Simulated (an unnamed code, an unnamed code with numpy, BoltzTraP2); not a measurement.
# MgPbSe2 (invented, alpha-NaFeO2 type): band edges, effective masses and transport, part 3 of 4

Wanted: the gap, valleys, effective masses and constant-relaxation-time transport of MgPbSe2 (invented, alpha-NaFeO2 type).

unnamed code; DFT LDA, scalar-relativistic, plane waves, PAW.

So far, gap on the ground-state mesh (eV): step 2 (a first look on a coarse mesh) 1.13; step 3 (rough relaxation) 0.552; step 4 (relaxing the structure) 0.545; step 5 (tighter thresholds) 0.545; step 9 (curvature at the band edges) 0.545.

### Step 10. Transport from the interpolated bands

Boltzmann transport with one relaxation time: doping only moves the chemical potential, and τ drops out of the Seebeck and Hall coefficients.

This step: DFT LDA, scalar-relativistic, plane waves, PAW (unnamed code with numpy post-processing).

This step gave:

```
hole density-of-states mass at 300 K     : 0.295 m_e, all valleys
electron density-of-states mass at 300 K : 0.849 m_e, all valleys; rough where light
gap used                                 : 0.5452 eV
```

Rigid bands, constant relaxation time; rows that the mesh does not resolve are left out; y agrees with x. Transport, by row, the first 40 of 48 rows:

```
T (K)  doping (cm^-3, + holes)  mu - E_VBM (eV)  S x (uV/K)  S z (uV/K)  sigma/tau x (1/(Ω m s))  sigma/tau z (1/(Ω m s))  kappa_e/tau x (W/(m K s))  kappa_e/tau z (W/(m K s))  S² sigma/tau x (W/(m K² s))  S² sigma/tau z (W/(m K² s))  R_H, B along z (cm³/C)  Lorenz number (1e-8 V²/K²)  conductivity mass (m_e)  minority/majority carriers  mean S with tau ~ 1/DOS (uV/K)
  300                 -1.00e21           0.8027       -54.2       -53.1                  6.71e19                  1.40e20                    4.70e14                    9.86e14                      1.97e11                      3.95e11                -0.00484                        2.34                    0.308                    1.30e-16                           -24.3
  300                 -3.00e20           0.6907       -96.2       -93.5                  2.20e19                  4.72e19                    1.55e14                    3.33e14                      2.04e11                      4.13e11                 -0.0147                        2.35                    0.278                    3.30e-14                           -33.2
  300                 -1.00e20           0.6224      -137.9      -135.2                  7.64e18                  1.68e19                    5.73e13                    1.23e14                      1.45e11                      3.07e11                 -0.0412                        2.47                    0.263                    1.40e-12                           -59.9
  300                 -3.00e19           0.5684      -205.7      -205.6                  2.37e18                  5.22e18                    1.69e13                    3.61e13                      1.00e11                      2.21e11                  -0.134                        2.34                    0.255                    3.80e-11                          -135.9
  300                 -1.00e19            0.532      -288.1        -289                  8.04e17                  1.76e18                    5.49e12                    1.17e13                      6.67e10                      1.47e11                  -0.399                        2.25                    0.251                    4.60e-10                          -220.2
  300                 -3.00e18           0.4979      -387.3      -388.7                  2.43e17                  5.30e17                    1.63e12                    3.48e12                      3.64e10                      8.00e10                   -1.33                        2.21                     0.25                     5.80e-9                          -319.7
  300                 -1.00e18           0.4686      -480.7      -482.1                  8.11e16                  1.77e17                    5.41e11                    1.16e12                      1.87e10                      4.11e10                   -3.98                         2.2                    0.249                     5.40e-8                          -413.1
  300                 -1.00e17           0.4087      -678.5        -680                  8.12e15                  1.77e16                    5.40e10                    1.15e11                       3.74e9                       8.18e9                   -39.7                         2.2                    0.249                     5.50e-6                          -610.9
  300                  1.00e17           0.0953       542.6       527.3                  6.17e15                  1.89e16                    3.73e10                    9.75e10                       1.82e9                       5.26e9                    62.9                        1.84                    0.271                     5.40e-6                           478.8
  300                  1.00e18           0.0338       346.6       330.8                  6.16e16                  1.88e17                    3.74e11                    9.75e11                       7.39e9                      2.05e10                    6.29                        1.85                    0.272                     5.00e-8                           283.9
  300                  3.00e18           0.0013       256.8       240.3                  1.84e17                  5.54e17                    1.13e12                    2.94e12                      1.21e10                      3.20e10                     2.1                        1.88                    0.275                     4.80e-9                           196.5
  300                  1.00e19          -0.0434       167.3         149                  6.12e17                  1.75e18                    3.90e12                    9.85e12                      1.72e10                      3.89e10                   0.631                        1.98                    0.284                    2.50e-10                           113.4
  300                  3.00e19          -0.1062         101        81.8                  1.86e18                  4.66e18                    1.25e13                    2.92e13                      1.90e10                      3.12e10                   0.212                        2.15                    0.302                    7.50e-12                            57.4
  300                  1.00e20          -0.2313        51.9        36.2                  6.35e18                  1.19e19                    4.50e13                    8.25e13                      1.71e10                      1.56e10                  0.0641                        2.34                    0.344                    1.80e-14                            20.2
  300                  3.00e20          -0.4329        29.5        17.7                  1.82e19                  2.35e19                    1.33e14                    1.70e14                      1.58e10                       7.34e9                  0.0211                        2.42                    0.424                    2.40e-18                             4.9
  300                  1.00e21          -0.7589        21.4        13.2                  5.19e19                  4.21e19                    3.92e14                    3.20e14                      2.36e10                       7.30e9                 0.00525                        2.52                     0.58                    2.40e-24                             -11
  600                 -1.00e21            0.788        -101      -100.6                  6.49e19                  1.36e20                    8.36e14                    1.78e15                      6.62e11                      1.37e12                 -0.0049                        2.17                    0.318                     3.00e-9                           -47.6
  600                 -3.00e20           0.6626      -167.4      -164.7                  2.11e19                  4.48e19                    2.76e14                    5.91e14                      5.90e11                      1.22e12                 -0.0153                        2.19                    0.292                     1.10e-7                           -81.7
  600                 -1.00e20           0.5799      -238.6      -235.4                  7.26e18                  1.56e19                    9.91e13                    2.12e14                      4.14e11                      8.66e11                 -0.0441                        2.27                     0.28                     1.70e-6                          -139.5
  600                 -3.00e19            0.506      -329.5      -326.5                  2.22e18                  4.79e18                    3.08e13                    6.57e13                      2.41e11                      5.11e11                  -0.144                         2.3                    0.275                     2.30e-5                            -228
  600                 -1.00e19           0.4454      -419.5      -416.6                  7.44e17                  1.61e18                    1.05e13                    2.24e13                      1.31e11                      2.79e11                   -0.43                        2.34                    0.273                     2.20e-4                          -316.6
  600                 -3.00e18           0.3819      -518.8      -515.5                  2.25e17                  4.86e17                    3.68e12                    8.00e12                      6.05e10                      1.29e11                   -1.42                        2.74                    0.272                      0.0026                          -402.5
  600                 -1.00e18           0.3258        -589      -582.4                  7.77e16                  1.69e17                    2.68e12                    6.20e12                      2.70e10                      5.72e10                   -3.95                        5.94                    0.267                       0.022                          -375.9
  600                 -1.00e17           0.2439      -329.1      -285.4                  2.26e16                  5.16e16                    5.80e12                    1.34e13                       2.44e9                       4.20e9                   -4.57                        43.1                        -                        0.52                             260
  600                  1.00e17           0.2105        44.2        81.1                  2.13e16                  5.13e16                    6.09e12                    1.34e13                     41500000                       3.37e8                    5.52                        45.4                        -                        0.52                           406.3
  600                  1.00e18           0.1276       409.5       386.5                  6.51e16                  1.66e17                    2.66e12                    5.50e12                      1.09e10                      2.47e10                    5.77                         6.1                    0.292                       0.022                             369
  600                  3.00e18           0.0692       349.5         321                  1.87e17                  4.73e17                    2.91e12                    5.92e12                      2.29e10                      4.88e10                    2.09                        2.31                      0.3                      0.0024                           282.5
  600                  1.00e19          -0.0021       254.6       225.3                  6.22e17                  1.52e18                    7.84e12                    1.57e13                      4.03e10                      7.72e10                   0.635                        1.89                    0.306                     1.80e-4                           186.9
  600                  3.00e19          -0.0835       172.3       143.1                  1.88e18                  4.20e18                    2.39e13                    4.55e13                      5.57e10                      8.60e10                   0.213                        1.95                    0.319                     1.20e-5                           109.5
  600                  1.00e20          -0.2192        99.5        72.6                  6.29e18                  1.12e19                    8.51e13                    1.39e14                      6.23e10                      5.93e10                   0.064                        2.17                    0.355                     2.70e-7                            44.9
  600                  3.00e20          -0.4235        59.2        36.3                  1.80e19                  2.30e19                    2.60e14                    3.19e14                      6.32e10                      3.02e10                  0.0209                        2.37                     0.43                     1.70e-9                            11.3
  600                  1.00e21          -0.7401        49.5        36.2                  5.15e19                  4.25e19                    8.45e14                    7.43e14                      1.26e11                      5.57e10                 0.00518                        2.79                    0.581                    1.10e-12                           -20.4
  900                 -1.00e21           0.7633      -138.3      -137.9                  6.18e19                  1.30e20                    1.09e15                    2.29e15                      1.18e12                      2.47e12                  -0.005                        1.96                    0.333                     1.30e-6                           -73.3
  900                 -3.00e20           0.6194        -219      -217.3                  1.99e19                  4.21e19                    3.58e14                    7.59e14                      9.54e11                      1.99e12                 -0.0159                           2                     0.31                     2.80e-5                          -128.8
  900                 -1.00e20            0.516        -302      -299.7                  6.81e18                  1.45e19                    1.27e14                    2.70e14                      6.21e11                      1.30e12                 -0.0465                        2.07                    0.301                     3.10e-4                          -199.6
  900                 -3.00e19           0.4157      -396.8      -394.3                  2.08e18                  4.44e18                    4.62e13                    9.75e13                      3.27e11                      6.90e11                  -0.151                        2.45                    0.296                      0.0038                          -271.4
  900                 -1.00e19           0.3306      -459.5      -457.3                  7.35e17                  1.57e18                    3.57e13                    7.39e13                      1.55e11                      3.28e11                  -0.403                        5.31                        -                       0.033                          -211.8
  900                 -3.00e18           0.2544      -386.2      -386.5                  3.26e17                  7.00e17                    5.59e13                    1.13e14                      4.87e10                      1.05e11                  -0.595                        18.5                        -                        0.23                            93.7
  900                 -1.00e18           0.2178      -236.5      -241.9                  2.58e17                  5.57e17                    6.75e13                    1.36e14                      1.45e10                      3.26e10                  -0.271                          28                        -                        0.59                           220.7
  900                 -1.00e17           0.1992      -133.2      -142.9                  2.46e17                  5.32e17                    7.01e13                    1.40e14                       4.37e9                      1.09e10                  0.0436                        30.4                        -                        0.95                           257.9
```

Mean of the diagonal. Table of Seebeck coefficient by p-type doping:

```
p-type doping (cm^-3)  300 K (μV/K)  600 K (μV/K)  900 K (μV/K)
               1.0e17           538          56.5          -112
               1.0e18           341           402          -6.3
               3.0e18           251           340           162
               1.0e19           161           245           262
               3.0e19          94.6           163           209
               1.0e20          46.7          90.6           130
               3.0e20          25.5          51.6            80
               1.0e21          18.6          45.1          72.6
```

The density of states has structure finer than the step of the table below, so its rows give means over 0.2 eV, whole bins alone (the curve runs from -1.5 to 2.04 eV). Peaks (eV: height): -1.08: 1.71, 1.44: 2.41.

Table of density of states by energy, zero at the valence-band maximum; means over each step:

```
energy (eV)  density of states (states/eV/cell)
       -1.4                                1.36
       -1.2                                1.48
       -1.0                                1.45
       -0.8                               0.459
       -0.6                               0.197
       -0.4                               0.113
       -0.2                              0.0601
        0.0                              0.0118
        0.2                                   0
        0.4                                   0
        0.6                               0.141
        0.8                               0.771
        1.0                                1.47
        1.2                                1.84
        1.4                                2.26
        1.6                                1.88
        1.8                                1.80
```

The hot, lightly doped rows show conduction by both carriers. Its onset is set by the gap, which a semilocal level does not get right.

Settings: bands on 18×18×18 points, 3239 star functions (5 a point), sums on 120×120×120; no shift of the gap.

The thermal density-of-states mass of electrons, 0.85 mₑ, agrees with 0.81 mₑ from the curvature and the valley count.

Wall times in the study that this comes from, which may hold more runs than are used here (unnamed code, LDA, MgPbSe2, 4 atoms, cutoff 420 eV), all on 2 threads of Intel Xeon Platinum 8488C (Sapphire Rapids), shared host:

| run | k-mesh | dense mesh | runs | wall time |
| --- | --- | --- | --- | --- |
| SCF | 6×6×6 | – | 1 | 3.6 s |
| cell relaxation | 6×6×6 | – | 1 | 12 s |
| cell relaxation | 12×12×12 | – | 3 | 31 to 39 s each |
| SCF, dense-mesh levels and bands, from a saved state | 12×12×12 | 18×18×18 | 1 | 33 s |
| SCF and states at listed k-points, from a saved state | 12×12×12 | – | 3 | 9.7 to 17 s each |

[end of part 3 of 4]

[Launcher and loader lines and one remark on files are left out of these logs.]

[Logs are printed without paths, hosts, clocks, repeated set-up lines and the standing remarks that a program may print on its own settings, such as how far it seeks lower states.]

[Hosts, paths, dates, database ids (printed as entryN), source tags and the programs' standing remarks are cut or masked in the printed files.]
